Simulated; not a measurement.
## What Ca3GeS in Imma, a phase reached by a soft mode distorts into

Wanted: the energy along a soft mode of Ca3GeS in Imma, a phase reached by a soft mode and the structure at the end.

Program: an electronic-structure code. Level of theory: DFT PBEsol, scalar-relativistic, plane waves, PAW; PAW set soft_1. Results are calculated unless marked as measured.

The structure was built from a prototype and need not be the compound's stable phase.

In doubt: the program warns that the response may not be converged on this k-mesh (step 2), which bears on the force constants and all frequencies.

**1. The structure**

It takes space group Imma (No. 74, orthorhombic). The conventional cell has a = 7.225 Å, b = 10.557 Å, c = 7.219 Å, α = 90.00°, β = 90.00°, γ = 90.00°. Nearest to Ge lie 1 Ca at 2.91 Å. Nearest to S lie 6 Ca at 2.67 to 2.79 Å. Ca has 2 S at 2.79 Å and 1 Ge at 2.91 Å nearest. Ca has 2 S at 2.67 Å nearest. Farther neighbours and most contacts between anions are not listed.

Coordinates:

```cif
data_structure
_symmetry_space_group_name_H-M 'P 1'
_symmetry_Int_Tables_number 1
_cell_length_a 7.3444
_cell_length_b 7.3444
_cell_length_c 7.3444
_cell_angle_alpha 121.068
_cell_angle_beta 88.107
_cell_angle_gamma 121.129
_cell_volume 275.31
loop_
_atom_site_label
_atom_site_type_symbol
_atom_site_fract_x
_atom_site_fract_y
_atom_site_fract_z
_atom_site_occupancy
Ge1 Ge 0.77665 0.02665 0.75000 1
Ge2 Ge 0.22335 0.97335 0.25000 1
S3 S 0.00000 0.50000 0.50000 1
S4 S 0.50000 0.50000 0.00000 1
Ca5 Ca 0.62642 0.37642 0.25000 1
Ca6 Ca 0.37358 0.62358 0.75000 1
Ca7 Ca 0.82498 0.50000 0.82498 1
Ca8 Ca 0.17502 0.50000 0.17502 1
Ca9 Ca 0.17502 0.00000 0.67502 1
Ca10 Ca 0.82498 0.00000 0.32498 1
```

**2. Modes at Γ**

This phase was reached earlier by freezing in an unstable mode of a structure of higher symmetry and relaxing. Its zone-centre modes can show that it is still unstable.

input.yaml reads:

```yaml
crystal:
  lattice:
    - [-3.61272072, 5.278318694, 3.6093241085]
    - [3.61272072, -5.278318694, 3.6093241085]
    - [3.61272072, 5.278318694, -3.6093241085]
  atoms:
    - { symbol: Ge, position: [0.7766534745, 0.0266534745, 0.75] }
    - { symbol: Ge, position: [0.2233465255, 0.9733465255, 0.25] }
    - { symbol: S, position: [0.0, 0.5, 0.5] }
    - { symbol: S, position: [0.5, 0.5, 0.0] }
    - { symbol: Ca, position: [0.6264154832, 0.3764154832, 0.25] }
    - { symbol: Ca, position: [0.3735845168, 0.6235845168, 0.75] }
    - { symbol: Ca, position: [0.8249753778, 0.5, 0.8249753778] }
    - { symbol: Ca, position: [0.1750246222, 0.5, 0.1750246222] }
    - { symbol: Ca, position: [0.1750246222, 0.0, 0.6750246222] }
    - { symbol: Ca, position: [0.8249753778, 0.0, 0.3249753778] }
kpoints:
  mp_grid: { grid: [6, 6, 6] }
hamiltonian:
  xc: pbesol
  pseudopotentials: { kind: paw, paw: { folder: soft_1 }, xc_functional: pbe }
scf:
  occupations: { method: fixed }
output:
  eigenvalues: true
phonons:
  method: dfpt
  dielectric: true
  rigid_motions: translations
```

Started as:

```
$ dft run input.yaml --threads 4 --pin off --max-ram 16384MiB --backend cpu --events-out ev --progress --plain --runs-dir out
```

Numbers of over 12 decimals in the logs are rounded to 6 here.

Log:

```text
Engine: dft, aarch64-unknown-linux-gnu
Pseudopotentials: kind: paw
Pseudopotential: Ge, paw, valence charge 14, recommended cutoff 420 eV (normal), soft_1/Ge.paw
Pseudopotential: S, paw, valence charge 6, recommended cutoff 420 eV (normal), soft_1/S.paw
Pseudopotential: Ca, paw, valence charge 10, recommended cutoff 420 eV (normal), soft_1/Ca.paw
Functional definition: PBEsol
  exchange = pbesol_x
  correlation = pbesol_c
Crystal: 10 atoms, lattice volume = 275.306 Å³
Basis set: ecut = 420 eV, 5337 PW (Γ), exchange–correlation on 100×100×100 points (8 copies of the dense FFT grid, shifted against one another)
Bands: 60, of which v1, the nominal top of the filled ones, is band 50 counted from 1 (49 counted from 0)
Symmetry: 8 space group operations
k-points: 112 of 216 (irreducible under 1 space group operation, time reversal used)
Non-local potential: Ge, projectors of the file, l = 0: 2, l = 1: 2, l = 2: 3, l = 3: 1
Non-local potential: S, projectors of the file, l = 0: 2, l = 1: 2, l = 2: 1
Non-local potential: Ca, projectors of the file, l = 0: 3, l = 1: 2, l = 2: 2
PAW form: soft (Blöchl's): semilocal exchange-correlation on the pseudo side does not see the compensation charge
PAW frozen core: Ge, regenerated for the run's functional, and the local potential with it (the file was generated under x = pbe(κ = 0.804, μ = 0.219515), c = pbe(β = 0.066725))
PAW frozen core: S, regenerated for the run's functional, and the local potential with it (the file was generated under x = pbe(κ = 0.804, μ = 0.219515), c = pbe(β = 0.066725))
PAW frozen core: Ca, regenerated for the run's functional, and the local potential with it (the file was generated under x = pbe(κ = 0.804, μ = 0.219515), c = pbe(β = 0.066725))
PAW one-centre angular grid: Ge, 590 points (default); XC on 64 Gauss nodes
PAW one-centre angular grid: S, 110 points (default); XC on 64 Gauss nodes
PAW one-centre angular grid: Ca, 110 points (default); XC on 64 Gauss nodes
Initial density: superposition of atomic densities (chi_scale 0.1, normalization cell, long waves kept (reshape's long-wave potential 0.00 eV rms))
Initial wavefunctions: pseudopotential atomic-orbital guess
Functional: x = pbesol(κ = 0.804, μ = 0.123457), c = pbesol(β = 0.046)
SCF iter   1: F=—  HF=-21052.581914 eV  |F-HF|=—  |Δ(HF+E_count)|=         —  Δρ=3.75e-2  dr2=6.25e0  ethr=3.10e-3  ⟨swp⟩=6.2  Hψ=24147  notcnv=0  defer=643
preconditioner: auto → Resta (q_TF=auto, 2.305 Å⁻¹)  ε∞=7.6  [insulator: Δε(μ)=0.304 eV  Ē_g=4.600 eV  n_scr=58 (ndim 8)  ℏωp=11.8 eV  f_vac=0.000  ε∞_Penn≈7.6]
SCF iter   2: F=—  HF=-21050.820974 eV  |F-HF|=—  |Δ(HF+E_count)|=    1.76e0  Δρ=1.70e-2  dr2=1.34e0  ethr=3.10e-3  ⟨swp⟩=3.0  Hψ=12764  notcnv=0  defer=671
SCF iter   3: F=—  HF=-21050.515210 eV  |F-HF|=—  |Δ(HF+E_count)|=   3.06e-1  Δρ=7.05e-3  dr2=2.00e-1  ethr=1.34e-3  ⟨swp⟩=3.1  Hψ=16644  notcnv=0  defer=847
SCF iter   4: F=—  HF=-21050.485402 eV  |F-HF|=—  |Δ(HF+E_count)|=   2.98e-2  Δρ=2.78e-3  dr2=3.22e-2  ethr=2.00e-4  ⟨swp⟩=2.3  Hψ=12924  notcnv=0  defer=887
SCF iter   5: F=—  HF=-21050.480859 eV  |F-HF|=—  |Δ(HF+E_count)|=   4.54e-3  Δρ=8.19e-4  dr2=1.89e-3  ethr=3.22e-5  ⟨swp⟩=2.7  Hψ=11733  notcnv=0  defer=886
SCF iter   6: F=—  HF=-21050.481313 eV  |F-HF|=—  |Δ(HF+E_count)|=   4.54e-4  Δρ=1.59e-4  dr2=9.60e-5  ethr=1.89e-6  ⟨swp⟩=2.0  Hψ=11636  notcnv=0  defer=896
SCF iter   7: F=—  HF=-21050.481324 eV  |F-HF|=—  |Δ(HF+E_count)|=   1.14e-5  Δρ=4.22e-5  dr2=9.30e-6  ethr=9.60e-8  ⟨swp⟩=3.0  Hψ=12060  notcnv=0  defer=863
SCF iter   8: F=—  HF=-21050.481335 eV  |F-HF|=—  |Δ(HF+E_count)|=   1.09e-5  Δρ=1.12e-5  dr2=5.55e-7  ethr=9.30e-9  ⟨swp⟩=2.0  Hψ=11388  notcnv=0  defer=683
SCF iter   9: F=—  HF=-21050.481142 eV  |F-HF|=—  |Δ(HF+E_count)|=   1.93e-4  Δρ=3.08e-6  dr2=4.41e-8  ethr=5.55e-10  ⟨swp⟩=2.0  Hψ=11644  notcnv=0  defer=533
SCF iter  10: F=—  HF=-21050.481142 eV  |F-HF|=—  |Δ(HF+E_count)|=  6.58e-10  Δρ=7.82e-7  dr2=2.16e-9  ethr=4.41e-11  ⟨swp⟩=2.0  Hψ=11388  notcnv=0  defer=533
SCF iter  11: F=—  HF=-21050.481142 eV  |F-HF|=—  |Δ(HF+E_count)|=  3.49e-10  Δρ=2.44e-7  dr2=2.20e-10  ethr=2.16e-12  ⟨swp⟩=2.0  Hψ=11388  notcnv=0  defer=533
SCF iter  12: F=-21050.481142 eV  HF=-21050.481142 eV  |F-HF|=1.46e-11  |Δ(HF+E_count)|=  5.46e-11  Δρ=6.29e-8  dr2=1.68e-11  ethr=1.00e-12  ⟨swp⟩=21.5  Hψ=48143  notcnv=0
SCF 1 converged in 12 iterations: F = -21050.481142 eV  dr2 = 1.68e-11
  greatest PAW one-centre occupation: 0.998 electrons in one spin orbital (limit 2), on the Ge atom at site 1 (counted from 0), in its partial waves of l = 2
NSCF: frozen V_eff on 5 k-points
DFPT response loops at Γ: preconditioner auto → Resta (q_TF=auto, 2.305 Å⁻¹)  ε∞=10.0 (no band partly filled); β = 1.00, the filter's whole step (`scf.mixing.beta` (0.50) is not read by the response loops at its default; to damp them type it under 1.00, their step now; it binds the ground state too); Broyden in place of MSR1
── the response to a field inside a basis, on 8×10×8 k-points: an SCF that follows is theirs, and a resumed run solves both again ──
Bands: 51, of which v1, the nominal top of the filled ones, is band 50 counted from 1 (49 counted from 0)
k-points: 320 of 640 (irreducible under 2 space group operations)
Initial density: handed on by an earlier stage of this run
Initial wavefunctions: pseudopotential atomic-orbital guess (no wavefunctions were taken with the density)
Eigensolver: Dense (320 Hₖ)
SCF iter   1: F=—  HF=-21050.344203 eV  |F-HF|=—  |Δ(HF+E_count)|=         —  Δρ=2.33e-4  dr2=4.99e-5  ethr=1.00e-1
preconditioner: auto → Resta (q_TF=auto, 2.305 Å⁻¹)  ε∞=8.7  [insulator: Δε(μ)=0.655 eV  Ē_g=4.264 eV  n_scr=58 (ndim 8)  ℏωp=11.8 eV  f_vac=0.000  ε∞_Penn≈8.7]
SCF iter   2: F=—  HF=-21050.344226 eV  |F-HF|=—  |Δ(HF+E_count)|=   2.29e-5  Δρ=1.28e-4  dr2=1.65e-5  ethr=4.99e-8
SCF iter   3: F=—  HF=-21050.344237 eV  |F-HF|=—  |Δ(HF+E_count)|=   1.14e-5  Δρ=1.13e-5  dr2=4.24e-7  ethr=1.65e-8
SCF iter   4: F=-21050.344237 eV  HF=-21050.344237 eV  |F-HF|=9.44e-8  |Δ(HF+E_count)|=   6.70e-8  Δρ=4.69e-6  dr2=8.27e-8  ethr=4.24e-10
SCF 1 converged in 4 iterations: F = -21050.344237 eV  dr2 = 8.27e-8
  greatest PAW one-centre occupation: 0.998 electrons in one spin orbital (limit 2), on the Ge atom at site 0 (counted from 0), in its partial waves of l = 2
DFPT response loops at Γ: preconditioner auto → Resta (q_TF=auto, 2.305 Å⁻¹)  ε∞=9.6 (no band partly filled); β = 1.00, the filter's whole step (`scf.mixing.beta` (0.50) is not read by the response loops at its default; to damp them type it under 1.00, their step now; it binds the ground state too); Broyden in place of MSR1
WARN: field response: ε∞ stands inside a basis, on 8×10×8 points; the force constants stand on the 6×6×6 k-mesh, whose period is 10.39 times the interband length at k = (0.0000, 0.0000, 0.0000), direct gap 0.828 eV, under 14: take them and everything formed from them as unconverged, and compare with a denser kpoints.mp_grid
SCF converged after 12 iterations
Free energy (F): -21050.481142 eV
Harris-Foulkes:  -21050.481142 eV  (|F-HF|=1.46e-11)
Internal energy: -21050.481142 eV  (E = F + TS)
E sigma→0 (E₀):  -21050.481142 eV
Fermi energy:    6.886096 eV
--- Per-component energies (eV) ---
  E_band       = -1205.479363
  E_kinetic    = 1925.419872
  E_local      = -9764.719205  (includes V_loc(G=0)·N_el)
  E_nonlocal   = 1051.888830
  E_hartree    = 3930.537170
  E_xc         = -1079.653186
  E_vxc        = -1245.865600  (∫ρ·V_xc dr)
  E_paw        = -10189.114811  (= ΣΔE_a)
  E_vpaw       = -1033.277668  (= ΣTr[D̂ρ^β])
  E_aug_tail   = 0.000004  (compensation charges beyond the density's cutoff)
  E_ewald      = -6927.512357
  E_core_change = 2.672541  (= ΣΔE_core)
  E_smearing   = -0.000000  (= −TS)
  E_closure    = -0.000000  (closes the sum)
  Σ components = -21050.481142   (vs F -21050.481142, Δ=0.00e0)
--- Band table (eV; the first three rows and the last of 112) ---
  k-point 0: bands = [... 46 lower, 5.9422, 6.5216, 6.5992, 6.6528, 7.4810, 7.7049, 7.7708, 8.3807, ... 6 higher]
  k-point 1: bands = [... 46 lower, 5.9420, 6.1134, 6.4287, 6.4837, 7.8634, 7.8904, 8.1106, 8.2412, ... 6 higher]
  k-point 2: bands = [... 46 lower, 5.7930, 5.9276, 6.1917, 6.2159, 8.0584, 8.2133, 8.3681, 8.4053, ... 6 higher]
  k-point 111: bands = [... 46 lower, 5.7034, 6.0647, 6.1418, 6.8861, 7.5123, 7.7633, 8.0866, 8.3448, ... 6 higher]
--- Phonons (Γ-DFPT): 12 representative perturbations + reference, on 112 of 216 k-points (Σ response iterations 48) ---
  k mesh reduced under 1 symmetry operation, with k and −k counted as one. Each operation leaves every solved perturbation unchanged. A smaller set is not considered because the run solves the response to a homogeneous field
  ASR residual: 1.538e-4 → 0.000e0 eV/Å²; symmetrization residual: 5.303e-5 eV/Å²
  ASR residual per site (eV/Å²): 5.66e-5 5.66e-5 3.88e-5 3.88e-5 1.54e-4 1.54e-4 1.12e-4 1.12e-4 1.12e-4 1.12e-4
  Γ frequencies (cm⁻¹): -40.14 0.00 0.00 0.00 56.19 75.66 98.50 106.25 114.83 118.92 123.28 132.28 135.22 138.47 139.01 150.13 154.19 159.25 162.17 190.39 191.54 201.07 222.37 227.92 251.45 269.88 293.78 299.78 323.32 343.07
  ε∞ (high-frequency dielectric tensor):
       12.775452     0.000000     0.000000
        0.000000    12.006928     0.000000
        0.000000     0.000000    12.312076
  softest optical mode at Γ: -40.14 cm⁻¹; the repairs (sum rule, projections) moved no ω² at Γ by more than (3.88 cm⁻¹)²
  Born effective charges Z* (e; rows j = field, columns β = displacement):
    site 0:
        -3.53173    0.00000    0.00000
        -0.00000   -2.86579    0.00000
         0.00000    0.00000   -3.57087
    site 1:
        -3.53173    0.00000    0.00000
        -0.00000   -2.86579    0.00000
         0.00000    0.00000   -3.57087
    site 2:
        -2.91704    0.00000    0.00000
        -0.00000   -2.90147   -0.16789
         0.00000    0.73019   -2.71600
    site 3:
        -2.91704    0.00000    0.00000
        -0.00000   -2.90147    0.16789
         0.00000   -0.73019   -2.71600
    site 4:
         2.23426    0.00000   -0.00000
        -0.00000    1.60581    0.00000
         0.00000    0.00000    2.40258
    site 5:
         2.23426    0.00000    0.00000
        -0.00000    1.60581    0.00000
         0.00000    0.00000    2.40258
    site 6:
         2.10726    0.00000    0.37983
         0.00000    2.08072    0.00000
         0.39773    0.00000    1.94215
    site 7:
         2.10726    0.00000    0.37983
        -0.00000    2.08072    0.00000
         0.39773    0.00000    1.94215
    site 8:
         2.10726    0.00000   -0.37983
         0.00000    2.08072    0.00000
        -0.39773    0.00000    1.94215
    site 9:
         2.10726    0.00000   -0.37983
        -0.00000    2.08072    0.00000
        -0.39773    0.00000    1.94215
  Z* charge neutrality: 7.712e-2 e pre-enforcement
  solved inside a basis spanned on kpoints, on 8×10×8 k-points, its susceptibility summed on 10×12×10: ε∞ is read to err by 5.7e-2, Z* by 4.0e-2 e (field_mesh: kpoints solves on kpoints); Z* is corrected for what the basis lacks
  optical modes at Γ without the LO–TO term, one row a degenerate level:
      ω (cm⁻¹)  modes    IR ((D/Å)²/amu)
        -40.14      1             6.0759
         56.19      1             0.0000
         75.66      1             0.0000
         98.50      1             0.0000
        106.25      1             0.0000
        114.83      1             2.4581
        118.92      1             0.0000
[...]
optical modes at Γ + LO–TO along q̂ = [1.0000, 0.0000, 0.0000]:
      ω (cm⁻¹)  modes    IR ((D/Å)²/amu)
[...]
optical modes at Γ + LO–TO along q̂ = [0.0000, 1.0000, 0.0000]:
      ω (cm⁻¹)  modes    IR ((D/Å)²/amu)
[...]
optical modes at Γ + LO–TO along q̂ = [0.0000, 0.0000, 1.0000]:
      ω (cm⁻¹)  modes    IR ((D/Å)²/amu)
[...]
162.17      1             0.0000
        191.54      1             0.0000
        201.07      1             0.0000
        208.70      1             5.6087
        227.92      1             0.0000
        234.90      1            13.6465
        251.45      1             6.8508
        269.88      1             0.0000
        293.78      1             6.7546
        299.78      1             0.0000
        323.32      1            13.6614
        354.30      1            14.8275
```

The job ended after 28 min (4 threads of Arm Neoverse V1, shared host; peak memory 7.8 GiB).

Numbers from this step:

```yaml
gap_on_the_k_mesh: 0.5949 eV
volume_per_atom: 27.53 Å³
sum_rule_residual_before_enforcement: 1.54e-4 eV/Å²
miss_of_the_charge_sum_rule: 0.07712 e
estimated_error_of_the_dielectric_tensor: 0.05704
estimated_error_of_the_born_charges: 0.03981 e
point_group: mmm
highest_optical_mode_at_the_zone_centre_no_lo_to_term: 343.1 cm⁻¹
lowest_optical_zone_centre_mode: -40.14 cm⁻¹
mean_high_frequency_dielectric_constant: 12.36
largest_born_charge_third_of_the_trace: -3.323 e
top_of_the_zone_centre_spectrum_with_the_field: 354.3 cm⁻¹
```

Patterns of degenerate modes are one choice out of their space. The modes at Γ (shares of kinetic energy by element, %) (negative means imaginary):

```
mode  frequency (cm⁻¹)  symmetry  Ge %  S %  Ca %
   1             -40.1       B3u    24    0    76
   2               0.0  acoustic    32   14    53
   3               0.0  acoustic    32   14    53
   4               0.0  acoustic    32   14    53
   5              56.2       B2g    30    0    70
   6              75.7       B1g     0    0   100
   7              98.5       B3g    93    0     7
   8             106.2        Au     0    6    94
   9             114.8       B2u    57   18    24
  10             118.9        Ag    73    0    27
  11             123.3       B2g    70    0    30
  12             132.3       B1u    43   13    44
  13             135.2       B3u    23   29    47
  14             138.5       B2u    10   24    66
  15             139.0       B3u    21    3    76
  16             150.1        Ag    13    0    87
  17             154.2       B1u     7   16    76
  18             159.2       B3g     7    0    93
  19             162.2       B2g     1    0    99
  20             190.4       B1u    15   25    59
  21             191.5       B3g     0    0   100
  22             201.1        Ag    14    0    86
  23             222.4       B1u     2   78    20
  24             227.9       B1g     0    0   100
  25             251.4       B2u     0   50    49
  26             269.9        Au     0   94     6
  27             293.8       B2u     0   93     7
  28             299.8       B3g     0    0   100
  29             323.3       B3u     0   53    47
  30             343.1       B1u     0   53    47
```

Displacements in mode 1 (-40.1 cm⁻¹), the largest set to 1:
```
Ge1 -0.45  0.00  0.00
Ge2 -0.45  0.00  0.00
S3   0.09  0.00  0.00
S4   0.09  0.00  0.00
Ca5  1.00  0.00  0.00
Ca6  1.00  0.00  0.00
Ca7 -0.13  0.00 -0.24
Ca8 -0.13  0.00 -0.24
Ca9 -0.13  0.00  0.24
Ca10-0.13  0.00  0.24
```

Displacements in mode 28 (299.8 cm⁻¹), the largest set to 1:
```
Ge1  0.00 -0.01  0.00
Ge2  0.00  0.01  0.00
S3   0.00  0.00  0.00
S4   0.00  0.00  0.00
Ca5  0.00  0.69  0.00
Ca6  0.00 -0.69  0.00
Ca7 -1.00  0.00  0.85
Ca8  1.00  0.00 -0.85
Ca9 -1.00  0.00 -0.85
Ca10 1.00  0.00  0.85
```

Before it was imposed, the acoustic sum rule was missed by 1.5e-4 eV/Å² and the charge sum rule by 0.077 e. The charge miss is large and points to the mesh or the basis. The lowest optical mode is imaginary, 40.1i cm⁻¹, so the energy falls along it.

The log warns of the k mesh: “the force constants stand on the 6×6×6 k-mesh, whose period is 10.39 times the interband length at k = (0.0000, 0.0000, 0.0000), direct gap 0.828 eV, under 14: take them and everything formed from them as unconverged”.

**3. The mode frozen in, largest atomic shift 0 Å**

The mode followed lies at Γ with frequency 40.1i cm⁻¹, the softest among the wavevectors solved. At small amplitude the distorted cell has space group no. 46 by a symmetry search on the positions. The undistorted cell that holds it gives the zero of energy on the same k mesh.

Changes to input.yaml since step 2:

```diff
@@ -22,8 +22,6 @@
 scf:
-  occupations: { method: fixed }
+  occupations: { method: gaussian, width: 0.02 }
 output:
+  forces: true
+  stress: true
   eigenvalues: true
-phonons:
-  method: dfpt
-  dielectric: true
-  rigid_motions: translations
```

Log:

```text
[...]
Crystal: 10 atoms, lattice volume = 275.306 Å³
Basis set: ecut = 420 eV, 5337 PW (Γ), exchange–correlation on 100×100×100 points (8 copies of the dense FFT grid, shifted against one another)
Bands: 60, of which v1, the nominal top of the filled ones, is band 50 counted from 1 (49 counted from 0)
Symmetry: 8 space group operations
[...]
k-points: 46 of 216
[...]
k-point 0: bands = [... 46 lower, 5.9423, 6.5216, 6.5992, 6.6528, 7.4810, 7.7049, 7.7708, 8.3807, ... 5 higher]
  k-point 1: bands = [... 46 lower, 5.9421, 6.1134, 6.4288, 6.4837, 7.8634, 7.8904, 8.1106, 8.2412, ... 5 higher]
  k-point 2: bands = [... 46 lower, 5.7930, 5.9277, 6.1917, 6.2159, 8.0584, 8.2133, 8.3680, 8.4053, ... 5 higher]
  k-point 45: bands = [... 46 lower, 5.7034, 6.0647, 6.1417, 6.8861, 7.5123, 7.7632, 8.0866, 8.3447, ... 5 higher]
[key lines of the parts left out:]
SCF converged after 9 iterations
Free energy (F): -21050.481142 eV
Fermi energy:    7.183558 eV
P = ⅓ Tr σ = 0.0023 GPa (0.023 kbar)
```

Elapsed: 15 s, on 4 threads; peak memory 1 GiB.

This step gave:

| Quantity | Value |
| --- | --- |
| pressure | 0.002333 GPa |
| energy from the undistorted cell | 0 meV/atom |

At this level the gap is 0.59 eV on the k-mesh of the self-consistent run, which can miss the band edges.

(Continued in part 2 of 3.)

[Logs are printed without paths, hosts, clocks, repeated set-up lines and the standing remarks that a program may print on its own settings, such as how far it seeks lower states.]

[Hosts, paths, dates, database ids (printed as entryN), source tags and the programs' standing remarks are cut or masked in the printed files.]
